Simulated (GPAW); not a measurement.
# CO/Pd(111): work function by functional and basis, part 2 of 3

Aim: the work function of both faces of CO/Pd(111), and its spread over functionals and bases.

GPAW 26.7.0; GPAW, PAW setups; slab in vacuum, relaxation (the session's first sound run).

So far, upper work function (eV): step 2 (relaxation, PBE, GPAW) 6.58; step 3 (plane waves, PBE) 6.58; step 4 (self-consistent run: xc = "RPBE") 6.42.

## 5. Self-consistent run: xc = "vdW-DF2"

The same geometry under vdW-DF2, to see how far the functional moves the levels against the vacuum (the van der Waals functionals take revPBE setups).

File run.py:

```python
import json
import numpy as np
from ase import Atoms
from gpaw import GPAW, PW

slab = Atoms(
    ['Pd', 'Pd', 'Pd', 'Pd', 'C', 'O'],
    positions=[
        [0.00000, 0.00000, 7.00000],
        [1.37532, 0.79404, 9.24589],
        [2.75065, 1.58809, 11.55143],
        [-0.00000, 0.00000, 13.94630],
        [1.37532, 0.79404, 15.35961],
        [1.37532, 0.79404, 16.52684]],
    cell=[[2.75065, 0.0, 0.0], [1.37532, 2.38213, 0.0], [0.0, 0.0, 23.34698]],
    pbc=[True, True, False])

slab.calc = GPAW(mode=PW(500), xc='vdW-DF2', kpts={'size': (13, 13, 1), 'gamma': True},
                 occupations={'name': 'fermi-dirac', 'width': 0.1}, nbands='160%',
                 convergence={'density': 1e-05}, maxiter=200,
                 poissonsolver={'dipolelayer': 'xy'},
                 symmetry={'tolerance': 1e-3}, txt='slab.txt')
result = {}
energy = slab.get_potential_energy()
fermi = slab.calc.get_fermi_level()
v = slab.calc.get_electrostatic_potential().mean((0, 1)) - fermi
n = slab.calc.get_pseudo_density().mean((0, 1))
L = slab.cell[2, 2]
z = np.arange(len(v)) * L / len(v)
low, high = slab.positions[:, 2].min(), slab.positions[:, 2].max()
below, above = np.interp([low - 4.8, high + 4.8], z, v)
slopes = [np.interp(x, z, np.gradient(v, z)) for x in (low - 4.8, high + 4.8)]
eps = np.array([[slab.calc.get_eigenvalues(k, s) for k in range(len(slab.calc.get_ibz_k_points()))]
                for s in range(slab.calc.get_number_of_spins())]) - fermi
top, bottom = eps[eps < 0].max(), eps[eps > 0].min()
dipole = slab.get_dipole_moment()[2]
print(f'energy {energy:.4f} eV, Fermi level {fermi:.4f} eV, dipole {dipole:.5f} e A')
print(f'potential 4.8 A off the faces, from the Fermi level: lower {below:.4f} eV, upper {above:.4f} eV')
print(f'slope of the potential there: lower {slopes[0]:.5f}, upper {slopes[1]:.5f} eV/A')
print(f'nearest levels on the mesh: {top:.4f} and {bottom:.4f} eV')
print('magnetic moment', round(slab.get_magnetic_moment(), 3))
result.update(energy=energy, fermi=fermi, dipole=dipole, below=below, above=above, slopes=slopes, edges=[top, bottom],
              z=z.tolist(), v=v.tolist(), n=n.tolist(), positions=slab.positions.tolist(),
              forces=slab.get_forces(apply_constraint=False).tolist(), moments=slab.get_magnetic_moments().tolist())
json.dump(result, open('result.json', 'w'))
```

Command:

```console
> OMP_NUM_THREADS=1 OPENBLAS_NUM_THREADS=1 python run.py
```

Log:

```text
energy -408.2422 eV, Fermi level 1.2212 eV, dipole -0.05339 e A
potential 4.8 A off the faces, from the Fermi level: lower 5.5771 eV, upper 7.0405 eV
slope of the potential there: lower -0.00105, upper 0.00019 eV/A
nearest levels on the mesh: -0.0064 and 0.0187 eV
magnetic moment 0.0
```

Elapsed: 4.9 min, on 1 thread of Arm Neoverse V2, shared host; peak memory 0.42 GiB.

Numbers from this step:

```
dipole along the normal                    : -0.05339 e·Å
levels nearest the Fermi level on the mesh : -0.006366, 0.01869 eV from the Fermi level
upper work function                        : 7.041 eV
lower work function                        : 5.577 eV
```

Table of electrostatic potential energy of an electron (without an applied field's), less the Fermi level, planar mean by z:

```
z (Å)  electrostatic potential energy of an electron (without an applied field's), less the Fermi level, planar mean (eV)
  0.0                                                                                                                6.31
  0.5                                                                                                                5.58
  1.0                                                                                                                5.58
  1.5                                                                                                                5.58
  2.0                                                                                                                5.58
  2.5                                                                                                                5.58
  3.0                                                                                                                5.57
  3.5                                                                                                                5.57
  4.0                                                                                                                5.55
  4.5                                                                                                                5.49
  5.0                                                                                                                5.27
  5.5                                                                                                                4.49
  6.0                                                                                                                1.54
  6.5                                                                                                               -9.51
  7.0                                                                                                               -23.0
  7.5                                                                                                               -9.74
  8.0                                                                                                              0.0949
  8.5                                                                                                               -3.17
  9.0                                                                                                               -18.8
  9.5                                                                                                               -18.5
 10.0                                                                                                               -2.95
 10.5                                                                                                               0.439
 11.0                                                                                                               -8.22
 11.5                                                                                                               -22.9
 12.0                                                                                                               -11.7
 12.5                                                                                                              -0.214
 13.0                                                                                                              -0.747
 13.5                                                                                                               -12.9
 14.0                                                                                                               -24.3
 14.5                                                                                                               -10.5
 15.0                                                                                                               -7.72
 15.5                                                                                                               -12.3
 16.0                                                                                                               -2.12
 16.5                                                                                                               -10.5
 17.0                                                                                                                2.35
 17.5                                                                                                                6.44
 18.0                                                                                                                6.96
 18.5                                                                                                                7.03
 19.0                                                                                                                7.04
 19.5                                                                                                                7.04
 20.0                                                                                                                7.04
 20.5                                                                                                                7.04
 21.0                                                                                                                7.04
 21.5                                                                                                                7.04
 22.0                                                                                                                7.04
 22.5                                                                                                                7.04
 23.0                                                                                                                6.94
```

The upper face's work function is 7.041 eV, against 6.577 eV in the first plane-wave PBE run at this geometry.

## 6. Self-consistent run: xc = "revPBE"

The same geometry under revPBE, to see how far the functional moves the levels against the vacuum.

run.py: that of step 5 with these lines changed.

```diff
@@ -17,3 +17,3 @@
 
-slab.calc = GPAW(mode=PW(500), xc='vdW-DF2', kpts={'size': (13, 13, 1), 'gamma': True},
+slab.calc = GPAW(mode=PW(500), xc='revPBE', kpts={'size': (13, 13, 1), 'gamma': True},
                  occupations={'name': 'fermi-dirac', 'width': 0.1}, nbands='160%',
```

Log:

```text
energy -27.1545 eV, Fermi level 1.5016 eV, dipole -0.04928 e A
potential 4.8 A off the faces, from the Fermi level: lower 5.0755 eV, upper 6.4257 eV
slope of the potential there: lower -0.00064, upper 0.00024 eV/A
nearest levels on the mesh: -0.0044 and 0.0006 eV
magnetic moment 0.0
```

Elapsed: 4 min, on 1 thread; peak memory 0.28 GiB.

Numbers from this step:

* dipole along the normal: -0.04928 e·Å
* levels nearest the Fermi level on the mesh: -0.004417, 5.97e-4 eV from the Fermi level
* upper work function: 6.426 eV
* lower work function: 5.076 eV

The electrostatic potential energy of an electron (without an applied field's), less the Fermi level, planar mean oscillates, so the rows of the table below give means over windows of 2.19 Å about each position, cut where the curve ends. Its maxima inside the range that stand out by 2 % of the span (Å: eV): 8.1: 0.753, 10.4: 0.971, 12.7: 1.08, 14.8: -5.97, 16.0: -2.19. Its minima: 7.0: -23.2, 9.2: -23.3, 11.6: -23.2, 13.9: -24.5, 15.3: -14.5, 16.5: -11.1.

Table of electrostatic potential energy of an electron (without an applied field's), less the Fermi level, planar mean by z; means over each step:

```
z (Å)  electrostatic potential energy of an electron (without an applied field's), less the Fermi level, planar mean (eV)
 1.09                                                                                                                5.13
 3.29                                                                                                                5.07
 5.48                                                                                                                2.09
 7.67                                                                                                               -9.36
 9.86                                                                                                               -9.27
12.05                                                                                                               -9.34
14.24                                                                                                               -13.4
16.43                                                                                                               -3.94
18.62                                                                                                                6.37
20.81                                                                                                                6.43
23.00                                                                                                                6.37
```

The upper face's work function is 6.426 eV, against 6.577 eV in the first plane-wave PBE run at this geometry.

## 7. OptPBE vdW: xc = "optPBE-vdW"

The same geometry under optPBE-vdW, to see how far the functional moves the levels against the vacuum (the van der Waals functionals take revPBE setups).

run.py: that of step 6 with these lines changed.

```diff
@@ -17,3 +17,3 @@
 
-slab.calc = GPAW(mode=PW(500), xc='revPBE', kpts={'size': (13, 13, 1), 'gamma': True},
+slab.calc = GPAW(mode=PW(500), xc='optPBE-vdW', kpts={'size': (13, 13, 1), 'gamma': True},
                  occupations={'name': 'fermi-dirac', 'width': 0.1}, nbands='160%',
```

Log:

```text
energy -91.4834 eV, Fermi level 1.2637 eV, dipole -0.05150 e A
potential 4.8 A off the faces, from the Fermi level: lower 5.4033 eV, upper 6.8146 eV
slope of the potential there: lower -0.00083, upper 0.00026 eV/A
nearest levels on the mesh: -0.0084 and 0.0008 eV
magnetic moment 0.0
```

Wall time 4.6 min (1 thread); peak memory 0.43 GiB.

Numbers from this step:

```
dipole along the normal                    : -0.05150 e·Å
levels nearest the Fermi level on the mesh : -0.008438, 8.25e-4 eV from the Fermi level
upper work function                        : 6.815 eV
lower work function                        : 5.403 eV
```

The upper face's work function is 6.815 eV, against 6.577 eV in the first plane-wave PBE run at this geometry.

## 8. Self-consistent run: xc = "LDA"

The same geometry under LDA, to see how far the functional moves the levels against the vacuum.

run.py: that of step 7 with these lines changed.

```diff
@@ -17,3 +17,3 @@
 
-slab.calc = GPAW(mode=PW(500), xc='optPBE-vdW', kpts={'size': (13, 13, 1), 'gamma': True},
+slab.calc = GPAW(mode=PW(500), xc='LDA', kpts={'size': (13, 13, 1), 'gamma': True},
                  occupations={'name': 'fermi-dirac', 'width': 0.1}, nbands='160%',
```

Log:

```text
energy -36.5863 eV, Fermi level 1.0176 eV, dipole -0.04790 e A
potential 4.8 A off the faces, from the Fermi level: lower 5.6600 eV, upper 6.9720 eV
slope of the potential there: lower -0.00045, upper 0.00026 eV/A
nearest levels on the mesh: -0.0013 and 0.0021 eV
magnetic moment 0.0
```

Elapsed: 4.4 min, on 1 thread; peak memory 0.28 GiB.

Numbers from this step:

- dipole along the normal: -0.04790 e·Å
- levels nearest the Fermi level on the mesh: -0.001313, 0.002144 eV from the Fermi level
- upper work function: 6.972 eV
- lower work function: 5.660 eV

The electrostatic potential energy of an electron (without an applied field's), less the Fermi level, planar mean oscillates, so the rows of the table below give means over windows of 2.19 Å about each position, cut where the curve ends. Its maxima inside the range that stand out by 2 % of the span (Å: eV): 8.1: 1.27, 10.4: 1.49, 12.7: 1.58, 14.8: -5.58, 16.0: -1.77. Its minima: 7.0: -22.9, 9.2: -23.1, 11.6: -23.0, 13.9: -24.2, 15.3: -14.1, 16.5: -10.7.

Electrostatic potential energy of an electron (without an applied field's), less the Fermi level, planar mean against z; means over each step:

```
z (Å)  electrostatic potential energy of an electron (without an applied field's), less the Fermi level, planar mean (eV)
 1.09                                                                                                                5.72
 3.29                                                                                                                5.65
 5.48                                                                                                                2.63
 7.67                                                                                                               -8.96
 9.86                                                                                                               -8.87
12.05                                                                                                               -8.94
14.24                                                                                                               -13.0
16.43                                                                                                               -3.49
18.62                                                                                                                6.91
20.81                                                                                                                6.97
23.00                                                                                                                6.92
```

The upper face's work function is 6.972 eV, against 6.577 eV in the first plane-wave PBE run at this geometry.

## 9. Real-space grid: mode = "fd"

A real-space grid is a second complete basis, so it checks the plane-wave result.

run.py: that of step 8 with these lines changed.

```diff
@@ -3,3 +3,3 @@
 from ase import Atoms
-from gpaw import GPAW, PW
+from gpaw import GPAW
 
@@ -17,3 +17,3 @@
 
-slab.calc = GPAW(mode=PW(500), xc='LDA', kpts={'size': (13, 13, 1), 'gamma': True},
+slab.calc = GPAW(mode='fd', h=0.18, xc='PBE', kpts={'size': (13, 13, 1), 'gamma': True},
                  occupations={'name': 'fermi-dirac', 'width': 0.1}, nbands='160%',
```

Log:

```text
energy -30.7857 eV, Fermi level -5.9337 eV, dipole -0.05040 e A
potential 4.8 A off the faces, from the Fermi level: lower 5.2388 eV, upper 6.6284 eV
slope of the potential there: lower -0.00034, upper 0.00000 eV/A
nearest levels on the mesh: -0.0037 and 0.0061 eV
magnetic moment 0.0
```

Wall time 9.6 min (1 thread); peak memory 0.7 GiB.

Numbers from this step:

| Property | Result |
| --- | --- |
| dipole along the normal | -0.05040 e·Å |
| levels nearest the Fermi level on the mesh | -0.003707, 0.006102 eV from the Fermi level |
| upper work function | 6.628 eV |
| lower work function | 5.239 eV |

The electrostatic potential energy of an electron (without an applied field's), less the Fermi level, planar mean by z:

z (Å), electrostatic potential energy of an electron (without an applied field's), less the Fermi level, planar mean (eV) and a bar from the least value:
```
      0.0        5.9 #############################
      0.5        5.2 #############################
      1.0        5.2 #############################
      1.5        5.2 #############################
      2.0        5.2 #############################
      2.5        5.2 #############################
      3.0        5.2 #############################
      3.5        5.2 #############################
      4.0        5.2 #############################
      4.5        5.2 #############################
      5.0        5.0 ############################
      5.5        4.3 ############################
      6.0        1.5 #########################
      6.5       -9.5 ##############
      7.0      -23.0 #
      7.5       -9.6 ##############
      8.0        0.5 ########################
      8.5       -2.9 #####################
      9.0      -18.8 #####
      9.5      -18.6 #####
     10.0       -2.7 #####################
     10.5        0.8 ########################
     11.0       -8.1 ################
     11.5      -23.0 #
     12.0      -11.6 ############
     12.5        0.2 ########################
     13.0       -0.4 #######################
     13.5      -12.7 ###########
     14.0      -24.2 
     14.5      -10.4 #############
     15.0       -7.7 ################
     15.5      -12.3 ############
     16.0       -2.1 #####################
     16.5      -10.9 #############
     17.0        2.0 #########################
     17.5        6.1 #############################
     18.0        6.6 ##############################
     18.5        6.6 ##############################
     19.0        6.6 ##############################
     19.5        6.6 ##############################
     20.0        6.6 ##############################
     20.5        6.6 ##############################
     21.0        6.6 ##############################
     21.5        6.6 ##############################
     22.0        6.6 ##############################
     22.5        6.6 ##############################
     23.0        6.6 ##############################
```

The upper face's work function is 6.628 eV, against 6.577 eV in the first plane-wave PBE run at this geometry.

[end of part 2 of 3]

[Logs are printed without paths, hosts, clocks, repeated set-up lines and the standing remarks that a program may print on its own settings, such as how far it seeks lower states.]

[Hosts, paths, dates, database ids (printed as entryN), source tags and the programs' standing remarks are cut or masked in the printed files.]
